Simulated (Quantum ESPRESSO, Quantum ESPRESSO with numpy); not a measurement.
# Strain and the band edges of LaP (invented, zincblende type), part 3 of 3

Aim: how do the band edges of LaP (invented, zincblende type) move and split under small strains? The cell was relaxed beforehand at this level; its volume lies 25.8 % under that of the starting entry.

Quantum ESPRESSO 7.5; DFT PBE, scalar-relativistic, plane waves, SSSP efficiency pseudopotentials.

So far. Step 10 (Ground state of the strained cell: along z, -1 %): The run ends at a pressure of 0.47 GPa.

## (15) Strained cell: shear along [111], -1 %

bands.in reads:

```
&control
  verbosity = 'high'
   calculation = 'bands'
   prefix = 'x'
   outdir = './tmp'
   pseudo_dir = './pseudo'
/
&system
  nbnd = 14
   ibrav = 0
   nat = 2
   ntyp = 2
   ecutwfc = 45.0
   ecutrho = 360.0
   occupations = 'fixed'
/
&electrons
  diago_full_acc = .true.
  diago_thr_init = 1.0d-9
   conv_thr = 1.0d-10
   mixing_beta = 0.7
   electron_maxstep = 100
/
ATOMIC_SPECIES
 La    138.9055  La.upf
 P      30.9738  P.upf
CELL_PARAMETERS angstrom
    -0.066284088    3.281062357    3.281062357
     3.281062357   -0.066284088    3.281062357
     3.281062357    3.281062357   -0.066284088
ATOMIC_POSITIONS crystal
 La    -0.002121230  -0.002121230  -0.002121230
 P      0.252121230   0.252121230   0.252121230
K_POINTS crystal
 21
   0.000000000 -0.386233361  0.386233361 1
  -0.386233361  0.000000000  0.386233361 1
  -0.386233361  0.386233361  0.000000000 1
  -0.386233361  0.227533277 -0.386233361 1
  -0.386233361 -0.386233361  0.227533277 1
   0.227533277 -0.386233361 -0.386233361 1
  -0.249999882  0.500000000  0.250000118 1
   0.500000000 -0.249999882  0.250000118 1
      [... 13 more points cut here ...]
```

Launch:

```sh
OMP_NUM_THREADS=1 mpirun -n 4 pw.x -nk 4 -in bands.in > bands.out
```

Log:

```text
[banner, memory and clock lines left out]
Program PWSCF v.7.5

     file La.upf: wavefunction(s)  6S 0P 5D 0D 4F 0F renormalized

     Atomic positions and unit cell read from directory:
     ./tmp/x.save/

     Message from routine setup:
     using ibrav=0 with symmetry is DISCOURAGED, use correct ibrav instead

     G-vector sticks info

     bravais-lattice index     =            0
     lattice parameter (alat)  =       8.7695  a.u.
     unit-cell volume          =     491.1716 (a.u.)^3
     number of atoms/cell      =            2
[...]
k = 0.5355-0.5355-0.0000 (  2508 PWs)   bands (ev):

   -26.1551 -10.1165  -9.9603  -9.8996  -1.9466   4.1344   5.3464   5.4916
     7.2053   8.3520   8.4190   8.5619   8.6192   8.7235

          k = 0.1539-0.6970 0.1539 (  2508 PWs)   bands (ev):

   -26.1546 -10.1151  -9.9593  -9.9083  -1.9525   4.1457   5.3883   5.4409
     7.2183   8.3691   8.3968   8.5731   8.6130   8.7259

     [... levels at further points cut ...]
          k = 0.0036-0.3340 0.6968 (  2507 PWs)   bands (ev):

   -26.1546 -10.1013  -9.9662  -9.9209  -1.9345   4.5476   4.7294   5.6891
     7.2074   8.2384   8.4501   8.5437   8.6216   8.7164

     XML data file, pseudopotentials, collected wavefunctions
```

It took 7.9 s on 4 MPI ranks of Arm Neoverse V2, shared host; peak memory 0.31 GiB.

From the highest filled level of the list; bands 1 to 8 are filled; the first 20 of 21 points. Levels at the listed points:

```csv
k1,k2,k3,band 6 (eV),band 7 (eV),band 8 (eV),band 9 (eV),band 10 (eV),band 11 (eV)
0,-0.3862,0.3862,-1.555,-0.3427,-0.1975,1.516,2.663,2.73
-0.3862,0,0.3862,-1.555,-0.3427,-0.1975,1.516,2.663,2.73
-0.3862,0.3862,0,-1.555,-0.3427,-0.1975,1.516,2.663,2.73
-0.3862,0.2275,-0.3862,-1.543,-0.3008,-0.2481,1.529,2.68,2.708
-0.3862,-0.3862,0.2275,-1.543,-0.3008,-0.2481,1.529,2.68,2.708
0.2275,-0.3862,-0.3862,-1.543,-0.3008,-0.2481,1.529,2.68,2.708
-0.25,0.5,0.25,-1.134,-0.9678,0,1.518,2.549,2.761
0.5,-0.25,0.25,-1.134,-0.9678,0,1.518,2.549,2.761
-0.25,0.25,0.5,-1.134,-0.9678,0,1.518,2.549,2.761
-0.0713,-0.4202,0.349,-1.506,-0.4753,-0.1181,1.521,2.63,2.744
-0.4202,-0.0713,0.349,-1.506,-0.4753,-0.1181,1.521,2.63,2.744
-0.0713,0.349,-0.4202,-1.506,-0.4753,-0.1181,1.521,2.63,2.744
-0.4202,0.349,-0.0713,-1.506,-0.4753,-0.1181,1.521,2.63,2.744
0.349,-0.0713,-0.4202,-1.506,-0.4753,-0.1181,1.521,2.63,2.744
0.349,-0.4202,-0.0713,-1.506,-0.4753,-0.1181,1.521,2.63,2.744
-0.2436,0.5,0.2564,-1.141,-0.9597,0,1.518,2.549,2.761
0.5,-0.2436,0.2564,-1.141,-0.9597,0,1.518,2.549,2.761
-0.2436,0.2564,0.5,-1.141,-0.9597,0,1.518,2.549,2.761
0.5,0.2564,-0.2436,-1.141,-0.9597,0,1.518,2.549,2.761
0.2564,-0.2436,0.5,-1.141,-0.9597,0,1.518,2.549,2.761
```

## (16) Deformation potentials

Levels of different cells share no zero. Differences between bands need none; single edges are taken against the potential at the nuclei and a deep semicore band.

This step: DFT PBE, scalar-relativistic, plane waves, SSSP efficiency pseudopotentials (Quantum ESPRESSO with numpy post-processing).

Numbers from this step:

```yaml
bulk_modulus: 46.5 GPa
conduction_volume_potential: 3.525 eV, from the deepest semicore band
valence_volume_potential: 2.92 eV, from the deepest semicore band
c11: 49.3 GPa
c12: 45 GPa
c44: 9.8 GPa
effective_acoustic_potentials: 3.53 eV, electrons, as the scattering model takes them: the volume part, with a shear part where a uniaxial potential or b and d were obtained; below cubic symmetry the r.m.s. over the strain directions that were run, each counted once
volume_deformation_potential_of_the_gap: 0.605 eV, dE_gap/dlnV
pressure_coefficient_of_the_gap: -13 meV/GPa
```

Central differences at +-0.01; hydro per unit volume strain; trig: xy = yz = xz; mean over a degenerate set; potential at the nuclei: smooth potential under a Gaussian of 0.2 Å, mean over atoms; neither reference gives absolute potentials. Deformation, by row:

```
strain        band              point  kx (Å⁻¹)  ky (Å⁻¹)  kz (Å⁻¹)  dE/d(strain), from the electrostatic potential at the nuclei (eV)  the same from the deepest semicore band (eV)  lowest branch less the mean (eV)  highest branch less the mean (eV)
 hydro  conduction    (0,-0.61,-0.39)    -0.948    -0.216     0.216                                                              2.871                                         3.711                                 -                                  -
 hydro  conduction                  W    -0.948    -0.474         0                                                              2.686                                         3.525                                 -                                  -
 hydro  conduction   (0.07,0.42,0.65)     0.948    -0.286     0.151                                                              2.835                                         3.674                                 -                                  -
 hydro     valence  (0.24,-0.5,-0.26)    -0.948    -0.462         0                                                              2.081                                          2.92                                 -                                  -
    zz  conduction    (0,-0.61,-0.39)    -0.948    -0.216     0.216                                                              3.367                                         4.198                                 -                                  -
    zz  conduction    (0,-0.61,-0.39)    -0.216     0.216    -0.948                                                              1.891                                         2.723                                 -                                  -
    zz  conduction                  W    -0.948    -0.474         0                                                               1.88                                         2.711                                 -                                  -
    zz  conduction                  W    -0.948         0    -0.474                                                              4.315                                         5.146                                 -                                  -
    zz  conduction   (0.07,0.42,0.65)     0.948    -0.286     0.151                                                              2.985                                         3.817                                 -                                  -
    zz  conduction   (0.07,0.42,0.65)     0.948     0.151    -0.286                                                              3.696                                         4.527                                 -                                  -
    zz  conduction   (0.07,0.42,0.65)    -0.286     0.151     0.948                                                              1.835                                         2.667                                 -                                  -
    zz     valence  (0.24,-0.5,-0.26)    -0.948    -0.462         0                                                              3.061                                         3.893                                 -                                  -
    zz     valence  (0.24,-0.5,-0.26)     0.948         0    -0.462                                                              0.133                                         0.964                                 -                                  -
    zz     valence  (0.24,-0.5,-0.26)    -0.462         0    -0.948                                                              3.068                                           3.9                                 -                                  -
  trig  conduction    (0,-0.61,-0.39)    -0.948    -0.216     0.216                                                              0.434                                         0.434                                 -                                  -
  trig  conduction    (0,-0.61,-0.39)     0.216    -0.948     0.216                                                             -0.487                                        -0.488                                 -                                  -
  trig  conduction                  W    -0.948    -0.474         0                                                             -0.007                                        -0.007                                 -                                  -
  trig  conduction   (0.07,0.42,0.65)     0.948    -0.286     0.151                                                              0.365                                         0.364                                 -                                  -
  trig     valence  (0.24,-0.5,-0.26)    -0.948    -0.462         0                                                             -0.025                                        -0.025                                 -                                  -
```

One per cent more volume, by uniform scaling, moves the gap of 1.52 eV by +6 meV.

## (17) Summary of results

```
bulk modulus                            : 46.5 GPa
conduction volume potential             : 3.525 eV, from the deepest semicore band
valence volume potential                : 2.92 eV, from the deepest semicore band
C11                                     : 49.3 GPa
C12                                     : 45 GPa
C44                                     : 9.8 GPa
effective acoustic potentials           : 3.53 eV, electrons, as the scattering model takes them: the volume part, with a shear part where a uniaxial potential or b and d were obtained; below cubic symmetry the r.m.s. over the strain directions that were run, each counted once
volume deformation potential of the gap : 0.605 eV, dE_gap/dlnV
pressure coefficient of the gap         : -13 meV/GPa
```

The gap changes by 0.60 eV per unit of uniform volume strain, and by -13 meV per GPa of hydrostatic pressure. Uniform shrinking of the cell narrows the gap. Differences between bands need no reference. Shifts of a single edge depend on the reference, and neither one used here is absolute. Spin–orbit coupling is left out, which can shift and split bands of the heavier elements. The structure was built on a prototype and is not known to exist; its stability against other structures was not tested. A valley off the symmetry points is so flat that its masses mean little at room temperature.

[Launcher and loader lines and one remark on files are left out of these logs.]

[Logs are printed without paths, hosts, clocks, repeated set-up lines and the standing remarks that a program may print on its own settings, such as how far it seeks lower states.]

[Hosts, paths, dates, database ids (printed as entryN), source tags and the programs' standing remarks are cut or masked in the printed files.]
